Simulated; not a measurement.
## Simulated STM of Au(110) with every second atom of each close-packed row removed

Wanted: filled- and empty-state images of Au(110) with every second atom of each close-packed row removed.

Calculated with an electronic-structure code; plane-wave DFT, PBE, built-in PAW, in the first sound run; inputs show where later runs differ.

## 1. The structure

The cell holds 9 atoms: 9 Au. Its edges and angles: a = 4.080 Å, b = 5.770 Å, c = 22.770 Å, α = 90.0°, β = 90.0°, γ = 90.0°. Vacuum lies along c.

## 2. Relaxation

The structure is relaxed first, because levels and dipoles at a surface follow the positions of the outer atoms.

input.yaml reads:

```yaml
crystal:
  lattice:
    - [4.08, 0.0, 0.0]
    - [0.0, 5.7699913345, 0.0]
    - [0.0, 0.0, 22.7699913345]
  atoms:
    - { symbol: Au, position: [0.0, 0.0, 0.3732983415] }
    - { symbol: Au, position: [0.0, 0.5, 0.3732983415] }
    - { symbol: Au, position: [0.5, 0.25, 0.4366491707] }
    - { symbol: Au, position: [0.5, 0.75, 0.4366491707] }
    - { symbol: Au, position: [0.0, 0.0, 0.5] }
    - { symbol: Au, position: [0.0, 0.5, 0.5] }
    - { symbol: Au, position: [0.5, 0.25, 0.5633508293] }
    - { symbol: Au, position: [0.5, 0.75, 0.5633508293] }
    - { symbol: Au, position: [0.0, 0.0, 0.6267016585] }
kpoints:
  mp_grid: { grid: [7, 5, 1] }
hamiltonian:
  xc: pbe
scf:
  occupations: { method: fermi_dirac, width: 0.1 }
  convergence: { dr2_threshold: 1.0e-08 }
efield:
  axis: 3
  dipole_correction: true
  ramp_position: 0.97
  ramp_width: 0.06
relax:
  f_tol: 0.015
  max_steps: 90
  constraints: [{ sites: [0, 1, 2, 3] }]
output:
  write_potential: true
  write_density: true
  volumetric_format: npy
```

The run is started by

```sh
$ dft run input.yaml --threads 4 --pin off --max-ram 6144MiB --backend cpu --events-out ev --progress --plain --runs-dir out
```

Numbers of over 12 decimals in the logs are rounded to 6 here.

The program printed:

```text
Engine: dft, x86_64-unknown-linux-gnu
Pseudopotentials: kind: paw
Pseudopotential: Au, paw, valence charge 19, recommended cutoff 420 eV (normal), Au.paw
Functional definition: PBE
  parameter kappa = 0.804
  parameter beta = 0.066725
  exchange = pbe_x(kappa = kappa, mu = beta*pi^2/3)
  correlation = pbe_c(beta = beta)
Crystal: 9 atoms, lattice volume = 536.041 Å³
Basis set: ecut = 420 eV, 10483 PW (Γ), exchange–correlation on 60×80×320 points (8 copies of the dense FFT grid, shifted against one another)
Bands: 103, of which v1, the nominal top of the filled ones, is band 86 counted from 1 (85 counted from 0)
Symmetry: 4 space group operations
Space group: Pmm2 (ITA 25), of the structure as read, at distance tolerance 8.1e-5 Å
k-points: 12 of 35
Non-local potential: Au, projectors of the file, l = 0: 3, l = 1: 2, l = 2: 2, l = 3: 1
PAW form: soft (Blöchl's): semilocal exchange-correlation on the pseudo side does not see the compensation charge
PAW one-centre angular grid: Au, 590 points (default); XC on 64 Gauss nodes
Initial density: superposition of atomic densities (neutral atoms: chi_scale 0, normalization atom), corrected by the library's trained network
Initial wavefunctions: pseudopotential atomic-orbital guess
Functional: x = pbe(κ = 0.804, μ = 0.219515), c = pbe(β = 0.066725)
SCF iter   1: F=—  HF=-118340.999393 eV  |F-HF|=—  |Δ(HF+E_count)|=         —  Δρ=2.11e-3  dr2=1.60e-1  ethr=1.77e-3  p=0.004 e·Å  D=1.29e-3 V/Å  ΔV_dip=-0.03 eV  dr2_dipole=1.40e-2  V_vac-E_F(+/−)=4.64/4.66 eV  ⟨swp⟩=7.5  Hψ=5177  notcnv=0  defer=34
efield: sawtooth ramp at fractional position 0.9700 (set: `efield.ramp_position`, or a place that a band, a saddle search or an elastic batch's reference lends), width 0.0600; the density the first Hamiltonian is built on has a dipole p = 0.004 e·Å; the dipole correction subtracts the counter field D = 1.29e-3 V/Å, which shifts the + side's vacuum level by -0.03 eV against the − side's; the planar-averaged density in the ramp window peaks in size at 1.2e-5 e/Å³
preconditioner: auto → LDOS  [metal: Δε(μ)=0.070 eV  Ē_g=8.250 eV  σ=0.100 eV  W_gap=0.17  n_scr=114 (ndim 8)  ℏωp=16.0 eV  f_vac=0.639  D(μ)=2.25/eV (n_scr^D=6)  β→1.0]
SCF iter   2: F=—  HF=-118341.030877 eV  |F-HF|=—  |Δ(HF+E_count)|=   3.15e-2  Δρ=2.04e-3  dr2=1.15e-1  ethr=9.35e-5  p=0.015 e·Å  D=5.06e-3 V/Å  ΔV_dip=-0.12 eV  dr2_dipole=3.79e-3  V_vac-E_F(+/−)=5.01/5.12 eV  ⟨swp⟩=3.2  Hψ=3067  notcnv=0  defer=83
SCF iter   3: F=—  HF=-118341.011959 eV  |F-HF|=—  |Δ(HF+E_count)|=   1.89e-2  Δρ=3.69e-4  dr2=1.33e-3  ethr=6.75e-5  p=0.010 e·Å  D=3.32e-3 V/Å  ΔV_dip=-0.08 eV  dr2_dipole=6.58e-5  V_vac-E_F(+/−)=4.91/4.99 eV  ⟨swp⟩=2.0  Hψ=1669  notcnv=0  defer=83
SCF iter   4: F=—  HF=-118341.012607 eV  |F-HF|=—  |Δ(HF+E_count)|=   6.48e-4  Δρ=1.61e-4  dr2=1.97e-4  ethr=7.80e-7  p=0.009 e·Å  D=3.07e-3 V/Å  ΔV_dip=-0.07 eV  dr2_dipole=7.07e-6  V_vac-E_F(+/−)=4.92/4.99 eV  ⟨swp⟩=2.6  Hψ=2092  notcnv=0  defer=83
SCF iter   5: F=—  HF=-118341.012585 eV  |F-HF|=—  |Δ(HF+E_count)|=   2.24e-5  Δρ=5.49e-5  dr2=2.19e-5  ethr=1.15e-7  p=0.009 e·Å  D=2.97e-3 V/Å  ΔV_dip=-0.07 eV  dr2_dipole=3.15e-8  V_vac-E_F(+/−)=4.92/4.99 eV  ⟨swp⟩=2.7  Hψ=2318  notcnv=0  defer=83
SCF iter   6: F=—  HF=-118341.012558 eV  |F-HF|=—  |Δ(HF+E_count)|=   2.67e-5  Δρ=1.41e-5  dr2=1.36e-6  ethr=1.28e-8  p=0.009 e·Å  D=2.95e-3 V/Å  ΔV_dip=-0.07 eV  dr2_dipole=6.05e-8  V_vac-E_F(+/−)=4.92/4.99 eV  ⟨swp⟩=2.2  Hψ=1881  notcnv=0  defer=83
SCF iter   7: F=—  HF=-118341.012649 eV  |F-HF|=—  |Δ(HF+E_count)|=   9.09e-5  Δρ=5.06e-6  dr2=1.86e-7  ethr=7.95e-10  p=0.009 e·Å  D=2.94e-3 V/Å  ΔV_dip=-0.07 eV  dr2_dipole=4.76e-9  V_vac-E_F(+/−)=4.92/4.99 eV  ⟨swp⟩=2.2  Hψ=2048  notcnv=0  defer=82
SCF iter   8: F=—  HF=-118341.012649 eV  |F-HF|=—  |Δ(HF+E_count)|=   1.33e-7  Δρ=1.54e-6  dr2=2.42e-8  ethr=1.09e-10  p=0.009 e·Å  D=2.93e-3 V/Å  ΔV_dip=-0.07 eV  dr2_dipole=1.35e-9  V_vac-E_F(+/−)=4.92/4.99 eV  ⟨swp⟩=2.0  Hψ=1756  notcnv=0  defer=82
SCF iter   9: F=-118341.012649 eV  HF=-118341.012649 eV  |F-HF|=6.48e-9  |Δ(HF+E_count)|=   1.42e-8  Δρ=4.92e-7  dr2=2.14e-9  ethr=5.85e-12  p=0.009 e·Å  D=2.93e-3 V/Å  ΔV_dip=-0.07 eV  dr2_dipole=1.41e-13  V_vac-E_F(+/−)=4.92/4.99 eV  ⟨swp⟩=10.0  Hψ=8279  notcnv=0
SCF 1 converged in 9 iterations: F = -118341.012649 eV  dr2 = 2.14e-9
  greatest PAW one-centre occupation: 1.000 electrons in one spin orbital (limit 2), on the Au atom at site 3 (counted from 0), in its partial waves of l = 0
relax step   1: F+E_penalty+E_count = -118341.01264933 eV  Δ(F+E_penalty+E_count) = +0.000e0 eV  max|allowed force component| = 6.712e-1 eV/Å  Δτ_max = 0.0000 Å  (9 SCF iters, accepted)
Initial density: handed on by an earlier stage of this run
Initial wavefunctions: those handed on with the density
iter 1 solved again at ethr=1.14e-4 eV; its pass at ethr=3.10e-3 eV (dr2=1.95e-1 eV) is discarded
SCF iter   1: F=—  HF=-118341.243716 eV  |F-HF|=—  |Δ(HF+E_count)|=         —  Δρ=5.56e-3  dr2=1.97e-1  ethr=1.14e-4  p=0.009 e·Å  D=2.93e-3 V/Å  ΔV_dip=-0.07 eV  dr2_dipole=2.05e-2  V_vac-E_F(+/−)=4.97/5.04 eV  ⟨swp⟩=2.0  Hψ=4993  notcnv=0  defer=85
efield: sawtooth ramp at fractional position 0.9700 (set: `efield.ramp_position`, or a place that a band, a saddle search or an elastic batch's reference lends), width 0.0600; the density the first Hamiltonian is built on has a dipole p = 0.009 e·Å; the dipole correction subtracts the counter field D = 2.93e-3 V/Å, which shifts the + side's vacuum level by -0.07 eV against the − side's; the planar-averaged density in the ramp window peaks in size at 1.2e-5 e/Å³
preconditioner: auto → LDOS  [metal: Δε(μ)=0.141 eV  Ē_g=8.269 eV  σ=0.100 eV  W_gap=0.31  n_scr=114 (ndim 8)  ℏωp=16.0 eV  f_vac=0.636  D(μ)=2.21/eV (n_scr^D=6)  β→1.0]
SCF iter   2: F=—  HF=-118341.258396 eV  |F-HF|=—  |Δ(HF+E_count)|=   1.47e-2  Δρ=3.79e-3  dr2=2.58e-1  ethr=1.14e-4  p=0.021 e·Å  D=7.17e-3 V/Å  ΔV_dip=-0.16 eV  dr2_dipole=3.09e-2  V_vac-E_F(+/−)=4.89/5.06 eV  ⟨swp⟩=2.1  Hψ=2187  notcnv=0  defer=85
SCF iter   3: F=—  HF=-118341.208537 eV  |F-HF|=—  |Δ(HF+E_count)|=   4.99e-2  Δρ=8.31e-4  dr2=5.15e-3  ethr=1.14e-4  p=0.011 e·Å  D=3.65e-3 V/Å  ΔV_dip=-0.08 eV  dr2_dipole=9.80e-5  V_vac-E_F(+/−)=4.98/5.06 eV  ⟨swp⟩=2.0  Hψ=1860  notcnv=0  defer=85
SCF iter   4: F=—  HF=-118341.207723 eV  |F-HF|=—  |Δ(HF+E_count)|=   8.14e-4  Δρ=3.08e-4  dr2=7.57e-4  ethr=3.01e-6  p=0.011 e·Å  D=3.58e-3 V/Å  ΔV_dip=-0.08 eV  dr2_dipole=1.33e-9  V_vac-E_F(+/−)=4.96/5.04 eV  ⟨swp⟩=2.1  Hψ=2109  notcnv=0  defer=85
[...]
SCF iter   3: F=—  HF=-118341.212082 eV  |F-HF|=—  |Δ(HF+E_count)|=   5.33e-4  Δρ=1.05e-4  dr2=1.15e-4  ethr=1.25e-6  p=0.007 e·Å  D=2.40e-3 V/Å  ΔV_dip=-0.05 eV  dr2_dipole=5.38e-8  V_vac-E_F(+/−)=4.99/5.04 eV  ⟨swp⟩=2.0  Hψ=1909  notcnv=0  defer=87
SCF iter   4: F=—  HF=-118341.212040 eV  |F-HF|=—  |Δ(HF+E_count)|=   4.22e-5  Δρ=3.11e-5  dr2=8.83e-6  ethr=6.74e-8  p=0.008 e·Å  D=2.55e-3 V/Å  ΔV_dip=-0.06 eV  dr2_dipole=8.44e-7  V_vac-E_F(+/−)=4.99/5.04 eV  ⟨swp⟩=2.7  Hψ=1795  notcnv=0  defer=87
SCF iter   5: F=—  HF=-118341.212091 eV  |F-HF|=—  |Δ(HF+E_count)|=   5.14e-5  Δρ=6.68e-6  dr2=1.87e-7  ethr=5.16e-9  p=0.007 e·Å  D=2.49e-3 V/Å  ΔV_dip=-0.06 eV  dr2_dipole=1.53e-9  V_vac-E_F(+/−)=4.99/5.04 eV  ⟨swp⟩=2.2  Hψ=1757  notcnv=0  defer=87
SCF iter   6: F=—  HF=-118341.212091 eV  |F-HF|=—  |Δ(HF+E_count)|=   2.33e-7  Δρ=2.49e-6  dr2=3.85e-8  ethr=1.09e-10  p=0.007 e·Å  D=2.49e-3 V/Å  ΔV_dip=-0.06 eV  dr2_dipole=1.34e-9  V_vac-E_F(+/−)=4.99/5.04 eV  ⟨swp⟩=3.5  Hψ=2681  notcnv=0  defer=87
SCF iter   7: F=-118341.212091 eV  HF=-118341.212091 eV  |F-HF|=1.46e-8  |Δ(HF+E_count)|=   8.41e-8  Δρ=7.37e-7  dr2=3.28e-9  ethr=5.85e-12  p=0.007 e·Å  D=2.50e-3 V/Å  ΔV_dip=-0.06 eV  dr2_dipole=2.01e-10  V_vac-E_F(+/−)=4.99/5.04 eV  ⟨swp⟩=9.6  Hψ=8183  notcnv=0
SCF 3 converged in 7 iterations: F = -118341.212091 eV  dr2 = 3.28e-9
relax step   3: F+E_penalty+E_count = -118341.21209138 eV  Δ(F+E_penalty+E_count) = -4.441e-3 eV  max|allowed force component| = 2.677e-2 eV/Å  Δτ_max = 0.0227 Å  (7 SCF iters, accepted)
SCF iter   1: F=—  HF=-118341.212209 eV  |F-HF|=—  |Δ(HF+E_count)|=         —  Δρ=1.62e-4  dr2=1.46e-4  ethr=8.50e-7  p=0.007 e·Å  D=2.50e-3 V/Å  ΔV_dip=-0.06 eV  dr2_dipole=1.12e-5  V_vac-E_F(+/−)=4.99/5.04 eV  ⟨swp⟩=3.2  Hψ=2808  notcnv=0  defer=89
efield: sawtooth ramp at fractional position 0.9700 (set: `efield.ramp_position`, or a place that a band, a saddle search or an elastic batch's reference lends), width 0.0600; the density the first Hamiltonian is built on has a dipole p = 0.007 e·Å; the dipole correction subtracts the counter field D = 2.50e-3 V/Å, which shifts the + side's vacuum level by -0.06 eV against the − side's; the planar-averaged density in the ramp window peaks in size at 9.3e-6 e/Å³
preconditioner: auto → LDOS  [metal: Δε(μ)=0.121 eV  Ē_g=8.273 eV  σ=0.100 eV  W_gap=0.27  n_scr=114 (ndim 8)  ℏωp=16.0 eV  f_vac=0.635  D(μ)=2.28/eV (n_scr^D=6)  β→1.0]
SCF iter   2: F=—  HF=-118341.212237 eV  |F-HF|=—  |Δ(HF+E_count)|=   2.80e-5  Δρ=1.36e-4  dr2=1.53e-4  ethr=8.52e-8  p=0.006 e·Å  D=1.98e-3 V/Å  ΔV_dip=-0.05 eV  dr2_dipole=1.14e-5  V_vac-E_F(+/−)=5.00/5.04 eV  ⟨swp⟩=2.9  Hψ=2485  notcnv=0  defer=90
SCF iter   3: F=—  HF=-118341.212197 eV  |F-HF|=—  |Δ(HF+E_count)|=   4.03e-5  Δρ=2.08e-5  dr2=2.38e-6  ethr=8.52e-8  p=0.007 e·Å  D=2.30e-3 V/Å  ΔV_dip=-0.05 eV  dr2_dipole=3.89e-8  V_vac-E_F(+/−)=4.99/5.04 eV  ⟨swp⟩=2.0  Hψ=2076  notcnv=0  defer=90
SCF iter   4: F=—  HF=-118341.212222 eV  |F-HF|=—  |Δ(HF+E_count)|=   2.56e-5  Δρ=6.76e-6  dr2=3.74e-7  ethr=1.39e-9  p=0.007 e·Å  D=2.28e-3 V/Å  ΔV_dip=-0.05 eV  dr2_dipole=4.96e-9  V_vac-E_F(+/−)=4.99/5.04 eV  ⟨swp⟩=3.0  Hψ=2540  notcnv=0  defer=90
SCF iter   5: F=—  HF=-118341.212222 eV  |F-HF|=—  |Δ(HF+E_count)|=   2.99e-8  Δρ=1.59e-6  dr2=1.19e-8  ethr=2.19e-10  p=0.007 e·Å  D=2.28e-3 V/Å  ΔV_dip=-0.05 eV  dr2_dipole=4.33e-10  V_vac-E_F(+/−)=4.99/5.04 eV  ⟨swp⟩=2.0  Hψ=1740  notcnv=0  defer=90
SCF iter   6: F=-118341.212222 eV  HF=-118341.212222 eV  |F-HF|=7.31e-9  |Δ(HF+E_count)|=   1.41e-8  Δρ=4.94e-7  dr2=8.88e-10  ethr=5.85e-12  p=0.007 e·Å  D=2.28e-3 V/Å  ΔV_dip=-0.05 eV  dr2_dipole=1.55e-11  V_vac-E_F(+/−)=4.99/5.04 eV  ⟨swp⟩=9.8  Hψ=8239  notcnv=0
SCF 4 converged in 6 iterations: F = -118341.212222 eV  dr2 = 8.88e-10
relax step   4: F+E_penalty+E_count = -118341.21222218 eV  Δ(F+E_penalty+E_count) = -1.308e-4 eV  max|allowed force component| = 4.735e-3 eV/Å  Δτ_max = 0.0071 Å  (6 SCF iters, accepted)
NSCF: frozen V_eff on 12 k-points
the band table was solved once a step of the walk had ended and its energy, with any forces and stress, was formed, with the checks that follow a solve (7033 applications of the Hamiltonian). They found nothing against the state; the energy, forces and stress were not computed again (output.eigenvalues in the input reference)
WARN: The output density's exchange-correlation potential varies sharply where the density is thin. Do not read a vacuum level from v_tot or v_xc, or from such a field of the output density. On a cell that repeats whose density bears no net charge and no dipole along the vacuum's axis use v_es (v_loc + v_h of the components); under efield.dipole_correction with no amplitude use v_es + v_field, which holds any externa [...]
SCF converged after 6 iterations
Free energy (F): -118341.212222 eV
Harris-Foulkes:  -118341.212222 eV  (|F-HF|=7.31e-9)
Internal energy: -118341.134931 eV  (E = F + TS)
E sigma→0 (E₀):  -118341.173576 eV
Entropy (-TS):   -0.077291 eV (-8.588 meV/atom)
Fermi energy:    2.230277 eV
Dipole field:    D = 0.002277 V/Å  (p = 0.006746 e·Å, saw-weighted, corrected)
Work function:   Φ+ = 4.9922 eV   Φ− = 5.0441 eV
Levels:          The Fermi level and band energies are counted from a zero that moves with the ramp; work functions are not
--- Per-component energies (eV) ---
  E_band       = -4904.429089
  E_kinetic    = 5436.995443
  E_local      = -226496.999591  (includes V_loc(G=0)·N_el)
  E_nonlocal   = 670.635836
  E_hartree    = 110604.771057
  E_xc         = -2043.956796
  E_vxc        = -2465.373342  (∫ρ·V_xc dr)
  E_paw        = -87363.058364  (= ΣΔE_a)
  E_vpaw       = -3259.336804  (= ΣTr[D̂ρ^β])
  E_aug_tail   = 0.012983  (compensation charges beyond the density's cutoff)
  E_efield     = 0.000008  (sawtooth field / dipole correction)
  E_vefield    = 0.095391  (∫n·V_field dr)
  E_ewald      = 80850.464493
  E_smearing   = -0.077291  (= −TS)
  E_closure    = 0.000000  (closes the sum)
  Σ components = -118341.212222   (vs F -118341.212222, Δ=0.00e0)
--- Forces (eV/Å), atoms counted from 1 ---
  atom   1  Au    -0.00000000    -0.00000000     0.17795673
  atom   2  Au     0.00000000     0.00000000     0.33128545
  atom   3  Au    -0.00000000     0.14519603    -0.25426144
  atom   4  Au     0.00000000    -0.14519603    -0.25426144
  atom   5  Au     0.00000000     0.00000000    -0.00254396
  atom   6  Au     0.00000000     0.00000000    -0.00134561
  atom   7  Au    -0.00000000     0.00081685    -0.00077660
  atom   8  Au     0.00000000    -0.00081685    -0.00077660
  atom   9  Au     0.00000000     0.00000000     0.00473484
  max |Σ_I F_I| component: 1.14e-5 eV/Å
--- Band table (eV; the first three rows and the last of 12) ---
  k-point 0: bands = [... 82 lower, 1.0319, 1.1179, 2.4181, 2.5675, 2.9249, 3.5153, 3.7565, 5.0595, ... 13 higher]
  k-point 1: bands = [... 82 lower, 0.9187, 0.9629, 1.0562, 1.5460, 3.1996, 3.9746, 4.5824, 5.7043, ... 13 higher]
  k-point 2: bands = [... 82 lower, 0.5164, 0.6408, 0.9302, 1.6689, 2.4973, 4.1084, 5.3405, 6.4158, ... 13 higher]
  k-point 11: bands = [... 82 lower, 0.8679, 1.2990, 1.7225, 2.0622, 2.5921, 2.7667, 3.5851, 3.6635, ... 13 higher]
--- Relaxed structure (4 steps of the walk, 4 accepted, 0 SCFs on fresh bases) ---
  F+E_penalty+E_count = -118341.21222218 eV   max|allowed force component| = 4.735e-3 eV/Å
  atoms:
    - { symbol: Au, position: [0.0, 0.0, 0.373298] }
    - { symbol: Au, position: [0.0, 0.500000, 0.373298] }
    - { symbol: Au, position: [0.5, 0.250000, 0.4366491707] }
    - { symbol: Au, position: [0.5, 0.750000, 0.4366491707] }
    - { symbol: Au, position: [0, 0, 0.502657] }
    - { symbol: Au, position: [0, 0.500000, 0.509134] }
    - { symbol: Au, position: [0.5, 0.256067, 0.572966] }
    - { symbol: Au, position: [0.5, 0.743933, 0.572966] }
    - { symbol: Au, position: [0, 0, 0.625576] }
```

It took 49 s on 4 threads of Intel Xeon 6975P-C (Granite Rapids), shared host; peak memory 1.5 GiB.

Step by step:

```tsv
step	energy less that of the first step (eV)	largest force component (eV/Å)
1	0.0000	0.6712
2	-0.1950	0.2013
3	-0.1994	0.0268
4	-0.1996	0.0047
```

The run keeps the 4 symmetry operations that it works with, so distortions that break them were not tested.

The atoms that moved most (Å):

```tsv
atom	dx	dy	dz	length
Au7	0.000	0.035	0.219	0.222
Au8	0.000	-0.035	0.219	0.222
Au6	0.000	0.000	0.208	0.208
Au5	0.000	0.000	0.061	0.061
Au9	0.000	0.000	-0.026	0.026
```

Numbers from this step:

```yaml
energy_at_zero_smearing: -118341.1736 eV
work_function_upper_face: 4.992 eV
work_function_lower_face: 5.044 eV
dipole_along_the_normal: 0.006746 e·Å
step_between_the_vacuum_levels: -0.05186 eV
```

The relaxation took 4 steps and lowered the energy by 0.20 eV; the largest force on the free atoms ends at 0.0047 eV/Å.

The work function of the upper face is 4.99 eV.

(Continued in part 2 of 3.)

[Logs are printed without paths, hosts, clocks, repeated set-up lines and the standing remarks that a program may print on its own settings, such as how far it seeks lower states.]

[Hosts, paths, dates, database ids (printed as entryN), source tags and the programs' standing remarks are cut or masked in the printed files.]
